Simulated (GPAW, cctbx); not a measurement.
# Be2B: deformation density and structure factors from DFT

Aim: compute the bonding part of the density of Be2B, find which reflections carry it, and see how it biases an ordinary refinement.

The structure was built from the fluorite structure type, with a starting volume within about 10 % of a database entry's, and then relaxed; it need not be the stable form. All numbers below are calculated.

**1. Relax the structure**

The density hangs on the geometry, so cell and atoms are relaxed first, with the symmetry held. The cutoff is set higher than for the density because stress converges slowly with plane waves.

Settings: GPAW 26.7.0, PBE, 670 eV, 7×7×7 k-points, Fermi–Dirac width 0.1 eV, BFGS to 0.03 eV/Å.

```text
cell
1.0
     0.000000000    2.258739285    2.258739285
     2.258739285    0.000000000    2.258739285
     2.258739285    2.258739285    0.000000000
B Be
1 2
Direct
0.000000000 0.000000000 0.000000000
0.250000000 0.250000000 0.250000000
0.750000000 0.750000000 0.750000000
```

```console
$ OMP_NUM_THREADS=1 gpaw python run.py > gpaw.log
```

```text
BFGS:    0      -13.938200        0.331508
BFGS:    1      -13.942763        0.294886
BFGS:    2      -13.960929        0.008479
cell  3.2403 3.2403 3.2403  60.00 60.00 60.00
volume 24.057 A^3, largest force 0.000 eV/A, largest stress 0.17 GPa
```

After 2 steps the volume has changed by +4.4 % and the energy by -0.023 eV; the largest stress left is 0.17 GPa. It took 24 s on 1 core of Intel(R) Xeon(R) Processor @ 2.80GHz (Skylake/Cascade Lake) (shared host), peak memory 0.16 GiB.

Relaxed structure: Fm-3m (no. 225), a = 4.5825 Å, b = 4.5825 Å, c = 4.5825 Å, α = 90.00°, β = 90.00°, γ = 90.00°.

| atom | mult. | x | y | z |
| --- | --- | --- | --- | --- |
| B1 | 4 | 0 | 0 | 0 |
| Be1 | 8 | 1/4 | 3/4 | 3/4 |

**2. Density and charge transfer**

X-rays see the whole electron density, so the PAW density is rebuilt with its core regions. Subtracting spherical free atoms from the same code cancels the cores and leaves the deformation density Δρ, the part due to bonding.

Settings: PBE, 550 eV, 9×9×9 k-points, Fermi–Dirac width 0.1 eV; primitive cell of 3 atoms.

```console
$ OMP_NUM_THREADS=1 gpaw python run.py > gpaw.log
```

```text
|iter:   1|       0s |  -14.229150 | +0.15 |       |
|iter:   2|       1s |  -14.176078 | -2.22 | -0.85 |
|iter:   3|       2s |  -13.942111 | -1.57 | -0.89 |
...
|iter:   6|       6s |  -13.941677c| -6.76 | -3.20 |
|iter:   7|       7s |  -13.941677c| -8.00c| -3.65 |
|iter:   8|       7s |  -13.941677c| -8.84c| -5.17c|
```

```text
grid (36, 36, 36)  electrons 13.000  moved by bonding 0.385 e
deformation density beyond 0.5 A of the nuclei: max 0.060, min -0.061 e/A^3
atom        x       y       z   Voronoi charge  moment
B 1    0.0000  0.0000  0.0000     -0.220       0.00
Be2    0.2500  0.2500  0.2500      0.110       0.00
Be3    0.7500  0.7500  0.7500      0.110       0.00
mean inner potential of superposed free atoms 17.525 V
total magnetic moment 0.000 muB
```

Deformation density in a plane through the shortest contact of the B atom at the origin, in 0.01 e/Å³ (clipped at ±99); x from -1.6 to 3.6 Å, y from 2.4 down to -2.4 Å:

```text
  2  -2  -2   0  -1  -2  -4  -5  -6  -5  -4  -2   0   2   3   0
  5   3   .   .   2  -5  -5  -6  -6  -6  -6  -5  -5   .   .   .
  5   2   .   .   1  -4  -5  -5  -6  -6  -6  -5  -4   1   .   .
  3   0   0   3   4   1  -1  -3  -5  -6  -5  -3  -1  -1  -2  -5
  0   0   3   5   6   4   2   0  -2  -5  -5  -2   0  -1  -4  -6
  1   2   5   4   6   .   3   4   2  -1   .   3  -2  -4  -5  -6
  .   4   6   4   .   .   6   6   5   5   .   .  -2  -6  -6  -6
  0   1   4   3   5   .   4   5   3   0   .   5   0  -3  -4  -5
 -5  -3   0   2   3   5   6   4   1   0   2   5   4   2  -1  -3
 -6  -5  -4  -2   1   3   4   1  -1   2   4   5   5   3   2   1
 -6  -6  -6  -5  -4  -1   .   .   2   4   5   4   .   .   4   5
 -6  -6  -6  -5  -5  -1   .   .   3   5   5   5   .   .   4   6
 -5  -6  -5  -4  -2  -1   0  -2  -3   1   3   2   4   4   5   4
```

Atoms in or within 0.15 Å of the plane: B (2.6, -1.9), B (0.0, 0.0), Be (2.0, 0.0), Be (-0.7, 1.9), Be (0.7, -1.9), Be (3.3, 1.9) Å. Dots mark points within about 0.45 Å of a nucleus; large values next to them are atomic features.

B gains most (-0.22 e) and Be loses most (+0.11 e), as electronegativity suggests. Such charges fall far short of formal ones, since overlapping free atoms already put density on their neighbours. Along the shortest contact from the B atom at the map's origin, B–Be at 1.98 Å, Δρ is +0.06 e/Å³ at the midpoint and highest, +0.06, 0.91 Å from B (points within 0.5 Å of a nucleus left out): a modest build-up. At the midpoints of other shortest contacts it is 0.00 (Be–Be, 2.29 Å) and 0.00 (B–B, 3.24 Å) e/Å³. Point values carry grid noise of about 0.01 e/Å³. The run needed 8 iterations, 17 s.

**3. From the density to structure factors**

The Fourier components of Δρ, added to those of the free atoms, give the static X-ray structure factors; the Mott–Bethe relation turns them into the Fourier components V of the potential that fast electrons feel.

```text
static structure factors of the conventional cell: F in electrons, V (Mott-Bethe) in volts
   h  k  l      d  |F| table  |F| free   |F| DFT   change   |V| free  |V| DFT  change %
   1  1  1  2.6457    11.276    11.303    12.359    1.055     2.900    2.548    -12.1
   0  2  0  2.2913     5.592     5.614     5.650    0.036     1.597    1.588     -0.6
   0  2  2  1.6202    21.166    21.138    21.099   -0.039     3.859    3.863      0.1
   1  3  1  1.3817     7.060     7.070     6.860   -0.210     1.176    1.195      1.6
   2  2  2  1.3229     5.541     5.471     5.466   -0.004     0.544    0.545      0.1
   0  4  0  1.1456    18.174    18.109    18.070   -0.039     2.119    2.121      0.1
   1  3  3  1.0513     6.242     6.222     6.313    0.091     0.725    0.721     -0.7
   0  4  2  1.0247     4.865     4.843     4.806   -0.037     0.358    0.360      0.5
   2  4  2  0.9354    16.361    16.295    16.250   -0.045     1.488    1.490      0.1
```

The largest X-ray change is +1.05 e on 111, 9.3 % of |F|. For electrons V goes as (Z − F)/g², and among components above 0.1 V the largest relative change is this: |V| of 111 moves by -12.1 % (2.90 to 2.55 V) against +9.3 % in |F|. The last three rows change by 0.09 e or less, against 1.05 e at the top: the effect is concentrated at low angle. The tabulated Hartree–Fock atoms differ from the free DFT atoms by up to 0.07 e, so the choice of reference atom matters too.

**4. How cheap can the run be?**

Cutoff and k-mesh: one is changed at a time, to find what the result needs.

| run | ΔF 111 (e) | ΔF 131 (e) | ΔF 133 (e) | q(B) (e) | moved (e) | time |
| --- | --- | --- | --- | --- | --- | --- |
| 550 eV 9×9×9 | +1.055 | -0.210 | +0.091 | -0.220 | 0.385 | 17 s |
| 250 eV 9×9×9 | +1.002 | -0.260 | +0.043 | -0.204 | 0.375 | 12 s |
| 350 eV 9×9×9 | +1.049 | -0.218 | +0.083 | -0.217 | 0.387 | 12 s |
| 750 eV 9×9×9 | +1.056 | -0.210 | +0.091 | -0.215 | 0.385 | 22 s |
| 550 eV 3×3×3 | +1.131 | -0.218 | +0.097 | -0.237 | 0.409 | 8.8 s |
| 550 eV 5×5×5 | +1.056 | -0.210 | +0.092 | -0.219 | 0.385 | 9.7 s |

Within 0.02 e of the base on all three: 550 eV 5×5×5, 350 eV 9×9×9 and 750 eV 9×9×9. The largest error, 0.076 e, comes with 550 eV 3×3×3. Times are from shared hosts.

**5. Refining ordinary atoms against data with bonding**

Routine crystallography fits spherical atoms. To see the bias, intensities are simulated from tabulated atoms plus the DFT change ΔF, so that bonding alone can misfit (1066 reflections of the full sphere, merged to the counts below, to 0.45 Å, 1.5 % proportional noise plus counting noise, assumed isotropic U as listed, Δρ smeared by the mean U) and refined with cctbx over different ranges.

| range | data | R1 | GooF | U B1 (true 0.0068) | U Be1 (true 0.007) | largest shift (Å) | Δρ max, min (e/Å³) |
| --- | --- | --- | --- | --- | --- | --- | --- |
| all data | 46 | 0.0094 | 3.94 | 0.0070 | 0.0073 | 0.0000 | 0.07, -0.08 |
| low resolution, d > 0.84 | 11 | 0.0168 | 8.34 | 0.0071 | 0.0073 | 0.0000 | 0.07, -0.07 |
| high order, d < 0.75 | 31 | 0.0020 | 0.82 | 0.0069 | 0.0072 | 0.0000 | 0.01, -0.01 |
| occupancies free, d > 0.7 | 16 | 0.0134 | 6.97 | 0.0070 | 0.0076 | 0.0000 | 0.07, -0.07 |

With all data GooF is 3.94, so the misfit of spherical atoms stands above the noise; the top residual peak lies 0.00 Å from B and 1.98 Å from Be, on the atom. No U is off by more than 3 s.u. at low resolution. Symmetry fixes every coordinate, so the shifts are zero by construction. With B1 held at 1 and the scale free, the other occupancies refine to Be1 1.006(0.012), within three s.u. of full.

**6. Answer**

Bonding moves 0.39 e in the primitive cell of Be2B and changes the structure factors of the conventional cell in the table above by at most 1.05 e (111, 9.3 %). The shortest bond, B–Be, has Δρ = +0.06 e/Å³ at its midpoint. Within 0.02 e of the base on all three: 550 eV 5×5×5, 350 eV 9×9×9 and 750 eV 9×9×9. The largest error, 0.076 e, comes with 550 eV 3×3×3. With all data GooF is 3.94, so the misfit of spherical atoms stands above the noise. Limits: static density, frozen cores, no spin–orbit coupling.

[Outputs are excerpts: Python notices, other lines and further rows are left out; steps that failed or that the build refused (PBEsol, TPSS) are not shown.]

[Logs are printed without paths, hosts, clocks, repeated set-up lines and the standing remarks that a program may print on its own settings, such as how far it seeks lower states.]
